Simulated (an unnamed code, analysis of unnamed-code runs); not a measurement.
# Migration in Be3N2 (P6_3/mmc): V_Be hop (2.3 Å), charge 0, part 2 of 6

How high is the barrier when Be changes place in Be3N2 (P6_3/mmc)? The case: V_Be hop (2.3 Å), charge 0, in a cell of 120 host atoms with 1 Be taken out.

unnamed code; plane-wave PAW DFT, PBEsol; nudged elastic band between two relaxed defect structures.

So far: Set-up; Relaxation of the start point, charge 0.

### 2. Relaxation of the start point, charge 0 (continued)

Level of this step: plane-wave PAW DFT, PBEsol; relaxation of all atoms of a defect supercell (unnamed code).

Relaxation path:

```
step  energy less that of the first step (eV)  largest force component (eV/Å)
   1                                   0.0000                          1.7586
   2                                  -1.4145                          0.9386
   3                                  -2.2223                          0.4883
   4                                  -1.6634                          2.5012
   5                                  -2.3089                          0.1459
   6                                  -2.3876                          0.1856
   7                                  -2.3956                          0.3629
   8                                  -2.2605                          1.7420
   9                                  -2.4285                          0.1327
  10                                  -2.4299                          0.1450
  11                                  -2.4210                          0.2665
  12                                  -2.4320                          0.0139
```

Relaxation steps 4, 8, 11 were tried and not accepted.

The atoms that moved most (Å, from the sites as typed, ahead of the random displacement, the mean shift of all atoms taken out):

```
 atom      dx      dy      dz  length
Be105  -0.102   0.004  -0.416   0.429
 Be48   0.102   0.004  -0.408   0.421
Be106   0.000  -0.092  -0.381   0.392
Be104  -0.023  -0.006   0.238   0.239
 Be73   0.023  -0.006   0.231   0.232
 Be14   0.000   0.026   0.229   0.230
Be100  -0.144  -0.086   0.112   0.201
 Be99   0.143  -0.083   0.113   0.201
```

Neighbours of Be105 at the end:

```
atom  distance (Å)
N117         1.652
 N30         1.673
N118         1.737
N111         1.954
 Be6         2.131
Be94         2.173
 Be9         2.573
Be48         2.634
Be96         2.636
Be97         2.638
```

Numbers from this step:

| Property | Result |
| --- | --- |
| free energy | -24711.4221 eV |
| r.m.s. move of the farther half of the atoms | 0.06083 Å |
| largest move from the ideal geometry of this structure, a common shift of the far atoms taken out | 0.4406 Å |

The relaxation gained 2.432 eV and ended with a largest force component of 0.014 eV/Å.

### 3. Relaxation of the end point, charge 0

The end point is relaxed in the same cell and settings, so that the two energies compare. Atoms more than 3.2 Å from the middle of the hop start where the first relaxation left them, the nearer ones on or close to their ideal places, with small random displacements.

q0.end/input.yaml reads:

```yaml
crystal:
  lattice:
    - [8.51188336, 4.91433815, 0.0]
    - [-8.51188336, 4.91433815, 0.0]
    - [0.0, 0.0, 9.71005664]
  atoms:
    - { symbol: Be, position: [0.00563647, 0.33592013, 0.07591439] }
    - { symbol: Be, position: [0.17006297, 0.17245432, 0.07595383] }
    - { symbol: Be, position: [0.33650056, -0.0029522, 0.07642193] }
    - { symbol: Be, position: [0.00300514, 0.169888, 0.57641891] }
    - { symbol: Be, position: [0.16781885, 0.00011295, 0.57881074] }
    - { symbol: Be, position: [0.33333333, 0.33333333, 0.57824696] }
    - { symbol: Be, position: [-0.001279, 0.16489169, 0.92096995] }
    - { symbol: Be, position: [0.16641194, -0.00069674, 0.9231941] }
    - { symbol: Be, position: [0.34213934, 0.34274525, 0.91704352] }
    - { symbol: Be, position: [-0.00537192, 0.33236363, 0.41940115] }
    - { symbol: Be, position: [0.16521795, 0.16085609, 0.4194121] }
    - { symbol: Be, position: [0.32867684, -0.00130683, 0.41988481] }
    - { symbol: Be, position: [0.0015963, 0.0015658, 0.24251806] }
    - { symbol: Be, position: [0.16924316, 0.3357178, 0.27234048] }
    - { symbol: Be, position: [0.33393266, 0.16602608, 0.24747782] }
    - { symbol: Be, position: [-0.00130781, -0.00108972, 0.74584144] }
    - { symbol: Be, position: [0.16666667, 0.33333333, 0.75] }
    - { symbol: Be, position: [0.33239402, 0.16658964, 0.75112077] }
    - { symbol: "N", position: [-0.00024332, 0.00033072, 0.00021741] }
    - { symbol: "N", position: [0.16897884, 0.33547857, -0.00796745] }
    - { symbol: "N", position: [0.33457352, 0.16730572, -0.00204761] }
    - { symbol: "N", position: [0.00357672, 0.00151312, 0.50072076] }
    - { symbol: "N", position: [0.16489418, 0.33138377, 0.49116163] }
    - { symbol: "N", position: [0.33184551, 0.16297906, 0.49853506] }
    - { symbol: "N", position: [0.00109267, 0.33434321, 0.2479038] }
    - { symbol: "N", position: [0.16783263, 0.16757503, 0.2479064] }
    - { symbol: "N", position: [0.33334004, -0.00164799, 0.24833305] }
    - { symbol: "N", position: [0.00040519, 0.16691724, 0.74868981] }
    - { symbol: "N", position: [0.16725403, -0.00094279, 0.75079625] }
    - { symbol: "N", position: [0.33333333, 0.33333333, 0.75] }
    - { symbol: Be, position: [-0.00653136, 0.82932767, 0.07661015] }
    - { symbol: Be, position: [0.16589819, 0.66583068, 0.07880993] }
    - { symbol: Be, position: [0.33065056, 0.49752402, 0.08194021] }
    - { symbol: Be, position: [-0.00305957, 0.66622446, 0.57633456] }
    - { symbol: Be, position: [0.16666667, 0.5, 0.57824696] }
    - { symbol: Be, position: [0.33472655, 0.83646803, 0.57373345] }
    - { symbol: Be, position: [0.00201667, 0.66668203, 0.92103401] }
    - { symbol: Be, position: [0.17562129, 0.50853836, 0.91701031] }
    - { symbol: Be, position: [0.33391107, 0.82503491, 0.9184679] }
    - { symbol: Be, position: [0.00407958, 0.8377313, 0.42006892] }
    - { symbol: Be, position: [0.16504523, 0.66617112, 0.42207914] }
    - { symbol: Be, position: [0.33333333, 0.5, 0.42175304] }
    - { symbol: Be, position: [-0.0004808, 0.50044267, 0.24536498] }
    - { symbol: Be, position: [0.1659522, 0.83329655, 0.24412281] }
    - { symbol: Be, position: [0.33305224, 0.66687584, 0.24666419] }
    - { symbol: Be, position: [-3.943e-05, 0.49884962, 0.74853034] }
    - { symbol: Be, position: [0.16640821, 0.83083222, 0.74731989] }
    - { symbol: Be, position: [0.33333333, 0.66666667, 0.75] }
    - { symbol: "N", position: [0.00080131, 0.50107411, -0.00104445] }
    - { symbol: "N", position: [0.16655389, 0.8321414, -0.00035606] }
    - { symbol: "N", position: [0.33308427, 0.66662283, 0.00707029] }
    - { symbol: "N", position: [-0.00352119, 0.49832878, 0.49942826] }
    - { symbol: "N", position: [0.16525334, 0.83427267, 0.50076567] }
    - { symbol: "N", position: [0.33333333, 0.66666667, 0.5] }
    - { symbol: "N", position: [-0.00150297, 0.83296397, 0.24854215] }
    - { symbol: "N", position: [0.16493403, 0.66640601, 0.25015205] }
    - { symbol: "N", position: [0.33444047, 0.50092342, 0.25508493] }
    - { symbol: "N", position: [-0.00065813, 0.66623213, 0.7486632] }
    - { symbol: "N", position: [0.16666667, 0.5, 0.75] }
    - { symbol: "N", position: [0.33561019, 0.83078654, 0.74619523] }
    - { symbol: Be, position: [0.49887759, 0.33166823, 0.07869216] }
    - { symbol: Be, position: [0.66328469, 0.16001516, 0.07662712] }
    - { symbol: Be, position: [0.83284955, -0.00023521, 0.07885691] }
    - { symbol: Be, position: [0.49935259, 0.16363166, 0.57635623] }
    - { symbol: Be, position: [0.66756106, 0.0037307, 0.57331254] }
    - { symbol: Be, position: [0.83320234, 0.33356538, 0.57880115] }
    - { symbol: Be, position: [0.50058401, 0.16812707, 0.92101459] }
    - { symbol: Be, position: [0.66733258, -0.00731316, 0.91815264] }
    - { symbol: Be, position: [0.83319825, 0.33351858, 0.92318708] }
    - { symbol: Be, position: [0.50002062, 0.33206802, 0.42202489] }
    - { symbol: Be, position: [0.67073169, 0.17037321, 0.4201126] }
    - { symbol: Be, position: [0.83443797, 0.00067552, 0.42176889] }
    - { symbol: Be, position: [0.50061219, -0.00225264, 0.2725237] }
    - { symbol: Be, position: [0.66679248, 0.33246376, 0.24389537] }
    - { symbol: Be, position: [0.83508199, 0.16808213, 0.24456713] }
    - { symbol: Be, position: [0.49948632, -0.00295216, 0.75877412] }
    - { symbol: Be, position: [0.66426773, 0.33289403, 0.747321] }
    - { symbol: Be, position: [0.83238055, 0.16513726, 0.748128] }
    - { symbol: "N", position: [0.50027345, -0.00205778, -0.00703257] }
    - { symbol: "N", position: [0.66564057, 0.33302331, -0.00030071] }
    - { symbol: "N", position: [0.83382578, 0.16624949, -0.0006914] }
    - { symbol: "N", position: [0.50009278, 0.00112634, 0.49210645] }
    - { symbol: "N", position: [0.66777661, 0.3317469, 0.50079828] }
    - { symbol: "N", position: [0.83503212, 0.17008234, 0.49989281] }
    - { symbol: "N", position: [0.49989097, 0.33145403, 0.25005699] }
    - { symbol: "N", position: [0.66649567, 0.16502221, 0.24856079] }
    - { symbol: "N", position: [0.83507588, 0.00157747, 0.25005469] }
    - { symbol: "N", position: [0.49971873, 0.16578961, 0.74865237] }
    - { symbol: "N", position: [0.66715243, -0.00092981, 0.74577624] }
    - { symbol: "N", position: [0.83254581, 0.33370157, 0.75079544] }
    - { symbol: Be, position: [0.50013172, 0.83474171, 0.08241523] }
    - { symbol: Be, position: [0.66856705, 0.66699575, 0.08223542] }
    - { symbol: Be, position: [0.83035115, 0.50311986, 0.0764449] }
    - { symbol: Be, position: [0.66666667, 0.5, 0.57824696] }
    - { symbol: Be, position: [0.83333333, 0.83333333, 0.57824696] }
    - { symbol: Be, position: [0.5, 0.66666667, 0.92175304] }
    - { symbol: Be, position: [0.6582099, 0.50014219, 0.91857176] }
    - { symbol: Be, position: [0.8266229, 0.83458615, 0.91818327] }
    - { symbol: Be, position: [0.49984152, 0.8161875, 0.43217966] }
    - { symbol: Be, position: [0.66666667, 0.66666667, 0.42175304] }
    - { symbol: Be, position: [0.83250504, 0.49499685, 0.41984148] }
    - { symbol: Be, position: [0.5003679, 0.49955702, 0.24498288] }
    - { symbol: Be, position: [0.66846808, 0.83495495, 0.24724742] }
    - { symbol: Be, position: [0.8312536, 0.66709928, 0.27330903] }
    - { symbol: Be, position: [0.5, 0.666667, 0.578486] }
    - { symbol: Be, position: [0.66666667, 0.83333333, 0.75] }
    - { symbol: Be, position: [0.83333333, 0.66666667, 0.75] }
    - { symbol: "N", position: [0.50010419, 0.49964483, 0.00747837] }
    - { symbol: "N", position: [0.66797069, 0.83451702, 0.00759899] }
    - { symbol: "N", position: [0.83149571, 0.66677397, -0.00754958] }
    - { symbol: "N", position: [0.5, 0.5, 0.5] }
    - { symbol: "N", position: [0.66666667, 0.83333333, 0.5] }
    - { symbol: "N", position: [0.83464619, 0.66659077, 0.49165828] }
    - { symbol: "N", position: [0.4998264, 0.83117767, 0.25535507] }
    - { symbol: "N", position: [0.66465966, 0.66629533, 0.2552269] }
    - { symbol: "N", position: [0.83185268, 0.49984706, 0.24832659] }
    - { symbol: "N", position: [0.5, 0.66666667, 0.75] }
    - { symbol: "N", position: [0.66666667, 0.5, 0.75] }
    - { symbol: "N", position: [0.83333333, 0.83333333, 0.75] }
basis:
  ecutwfc: 420
  xc_grid: 2
hamiltonian:
  xc: pbesol
kpoints:
  mp_grid: { grid: [1, 1, 1], shift: [0.25, 0.25, 0.25] }
scf:
  occupations: { method: fermi_dirac, width: 0.01 }
  max_iter: 150
output:
  forces: true
relax:
  f_tol: 0.02
  max_steps: 70
  random_displacement: { amplitude: 0.01, seed: 5954 }
```

Command:

```sh
$ dft run input.yaml --threads 4 --pin off --max-ram 14131MiB --backend cpu --events-out ev --progress --plain --runs-dir out
```

Numbers of over 12 decimals in the logs are rounded to 6 here.

Output:

```text
[...]
Crystal: 119 atoms, lattice volume = 812.349 Å³
Basis set: ecut = 420 eV, 15933 PW (Γ), exchange–correlation on 144×144×144 points (8 copies of the dense FFT grid, shifted against one another)
Bands: 310, of which v1, the nominal top of the filled ones, is band 191 counted from 1 (190 counted from 0)
Symmetry: 1 space group operations
k-points: 1
[...]
SCF iter   1: F=—  HF=-24709.462234 eV  |F-HF|=—  |Δ(HF+E_count)|=         —  Δρ=1.55e-2  dr2=3.01e0  ethr=1.77e-3  ⟨swp⟩=7.0  Hψ=1757  notcnv=0  defer=88
[...]
SCF iter  15: F=-24708.891638 eV  HF=-24708.891642 eV  |F-HF|=4.06e-6  |Δ(HF+E_count)|=   5.56e-7  Δρ=1.71e-5  dr2=4.41e-6  ethr=2.62e-9  ⟨swp⟩=2.0  Hψ=659  notcnv=0
SCF 1 converged in 15 iterations: F = -24708.891638 eV  dr2 = 4.41e-6
[...]
--- Relaxed structure (9 steps of the walk, 9 accepted, 0 SCFs on fresh bases) ---
  F+E_penalty+E_count = -24710.00950390 eV   max|allowed force component| = 9.169e-3 eV/Å
  atoms:
    - { symbol: Be, position: [-0.003881, 0.332091, 0.078046] }
    - { symbol: Be, position: [0.171016, 0.167467, 0.076917] }
    [... 3 atoms left out ...]
    - { symbol: Be, position: [0.343076, 0.338740, 0.582584] }
    [... 23 atoms left out ...]
    - { symbol: N, position: [0.327032, 0.326830, 0.749604] }
    [... 17 atoms left out ...]
    - { symbol: Be, position: [0.330422, 0.662144, 0.764288] }
    [... 45 atoms left out ...]
    - { symbol: Be, position: [0.661899, 0.504631, 0.581607] }
    [... 1 atom left out ...]
    - { symbol: Be, position: [0.504962, 0.661714, 0.917486] }
    [... 8 atoms left out ...]
    - { symbol: Be, position: [0.495172, 0.656755, 0.581688] }
    - { symbol: Be, position: [0.668908, 0.832344, 0.735117] }
    [... 4 atoms left out ...]
    - { symbol: N, position: [0.500145, 0.499956, 0.496997] }
    [... 5 atoms left out ...]
    - { symbol: N, position: [0.500814, 0.672917, 0.749567] }
    - { symbol: N, position: [0.673232, 0.500587, 0.749500] }
    [... 1 atom left out ...]
[key lines of the parts left out:]
SCF converged after 6 iterations
Free energy (F): -24710.009504 eV
Fermi energy:    7.963573 eV
```

Wall time 1.7 min (4 threads of Arm Neoverse V2, shared host); peak memory 1.6 GiB; 6.6 min of CPU time.

Step by step:

```
step  energy less that of the first step (eV)  largest force component (eV/Å)
   1                                   0.0000                          1.6852
   2                                  -0.7321                          0.8596
   3                                  -1.0954                          0.1051
   4                                  -1.1067                          0.2041
   5                                  -1.1139                          0.0844
   6                                  -1.1163                          0.0879
   7                                  -1.1171                          0.0721
   8                                  -1.1179                          0.0092
   9                                  -1.1179                          0.0092
```

The atoms that moved most (Å, from the sites as typed, ahead of the random displacement):

```
 atom      dx      dy      dz  length
 Be14  -0.004  -0.025  -0.325   0.326
 Be73  -0.012   0.002  -0.213   0.213
 Be99  -0.104   0.097  -0.099   0.173
Be106   0.028   0.006  -0.144   0.147
 Be48   0.014  -0.037   0.139   0.145
 Be75  -0.001  -0.016   0.143   0.144
 Be38   0.013  -0.126   0.051   0.137
 Be45   0.006  -0.004   0.134   0.135
```

Neighbours of Be105 at the end:

```
 atom  distance (Å)
 N117         1.636
 N111         1.769
  N54         1.843
 N112         1.873
 Be42         2.235
Be100         2.247
Be106         2.273
 Be99         2.290
```

This step gave:

```yaml
free_energy: -24710.0095 eV
smearing_term_ts: 0.02657 eV
r_m_s_move_of_the_farther_half_of_the_atoms: 0.04760 Å
largest_move_from_the_ideal_geometry_of_this_structure_a_common_shift_of_the_far_atoms_taken_out: 0.1491 Å
```

The relaxation gained 1.118 eV and ended with a largest force component of 0.0092 eV/Å. The end lies 1.413 eV above the start.

[end of part 2 of 6]

[Logs are printed without paths, hosts, clocks, repeated set-up lines and the standing remarks that a program may print on its own settings, such as how far it seeks lower states.]

[Hosts, paths, dates, database ids (printed as entryN), source tags and the programs' standing remarks are cut or masked in the printed files.]
